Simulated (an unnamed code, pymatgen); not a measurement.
## Powder indexing, worked

The list is the powder pattern of one crystalline phase, taken with Cu Kα (mean) X-rays, λ = 1.54184 Å. It contains Pb, Mg and O. Its calculated density is 6.80 g/cm³.

Calculated pattern (pymatgen): kinematic powder X-ray diffraction, neutral independent atoms without anomalous dispersion, Lorentz-polarisation factor of an unpolarised beam without monochromator, no thermal factor. In this Laue class inequivalent planes fall at the same angle; a line is named by one strong member, which may differ between radiations. Listed are lines of intensity 2 or more between 10° and 65°.

| 2θ (°) | I |
| --- | --- |
| 13.998 | 88.5 |
| 28.210 | 34.0 |
| 30.104 | 67.1 |
| 33.340 | 100.0 |
| 41.726 | 58.7 |
| 42.883 | 5.6 |
| 53.283 | 33.9 |
| 53.463 | 22.2 |
| 55.552 | 18.0 |
| 58.339 | 4.3 |
| 61.538 | 23.3 |
| 62.583 | 8.6 |
| 64.484 | 16.1 |

**Task.** Index the lines, give the cell and say what the absences tell of the space group.

The lines index on hexagonal axes, where 1/d² = 4(h² + hk + k²)/(3a²) + l²/c². Least squares over the listed lines gives 4/(3a²) = 0.113478 and 1/c² = 0.024982 Å⁻².

| 2θ (°) | 1/d² obs | hkl | 1/d² calc |
| --- | --- | --- | --- |
| 13.998 | 0.02498 | 001 | 0.02498 |
| 28.210 | 0.09993 | 002 | 0.09993 |
| 30.104 | 0.11348 | 100 | 0.11348 |
| 33.340 | 0.13846 | 101 | 0.13846 |
| 41.726 | 0.21341 | 102 | 0.21341 |
| 42.883 | 0.22484 | 003 | 0.22484 |
| 53.283 | 0.33832 | 103 | 0.33832 |
| 53.463 | 0.34044 | 110 | 0.34043 |
| 55.552 | 0.36541 | 111 | 0.36542 |
| 58.339 | 0.39971 | 004 | 0.39971 |
| 61.538 | 0.44036 | 112 | 0.44036 |
| 62.583 | 0.45391 | 200 | 0.45391 |
| 64.484 | 0.47890 | 201 | 0.47889 |

Cell: a = 3.4278 Å, c = 6.3268 Å; volume 64.4 Å³.

In the true structure no condition holds for general hkl: the lattice is primitive. The space group sets no further condition on zones or rows. Absences alone leave P3, P-3, P312, P321, P3m1, P31m, P-31m, P-3m1, P6, P-6, P6/m, P622, P6mm, P-6m2, P-62m and P6/mmm; intensities must choose among them.

The cell's mass is ρV/1.6605 = 264 u, which 1 × MgPbO2 (263.50 u each) matches.

The pattern was computed from this structure, MgPbO2, P3m1 (no. 156):

| site | atom | x | y | z |
| --- | --- | --- | --- | --- |
| 1a | Pb | 0 | 0 | 0.0094 |
| 1c | Mg | 2/3 | 1/3 | 0.5057 |
| 1a | O | 0 | 0 | 0.4368 |
| 1c | O | 2/3 | 1/3 | 0.8265 |

A made-up structure: cell and coordinates come from a PBEsol relaxation of a made-up starting structure.

Run times and hardware (MgPbO2), all on 4 threads of Arm Neoverse V2, shared host:

| program | run | level | atoms | k-mesh | cutoff | wall time |
| --- | --- | --- | --- | --- | --- | --- |
| pymatgen | X-ray powder pattern | – | – | – | – | 1.1 s |
| unnamed code | cell relaxation | PBEsol | 4 | 8×8×5 | 420 eV | 13 s |

[A formula made up here can match a known compound.]
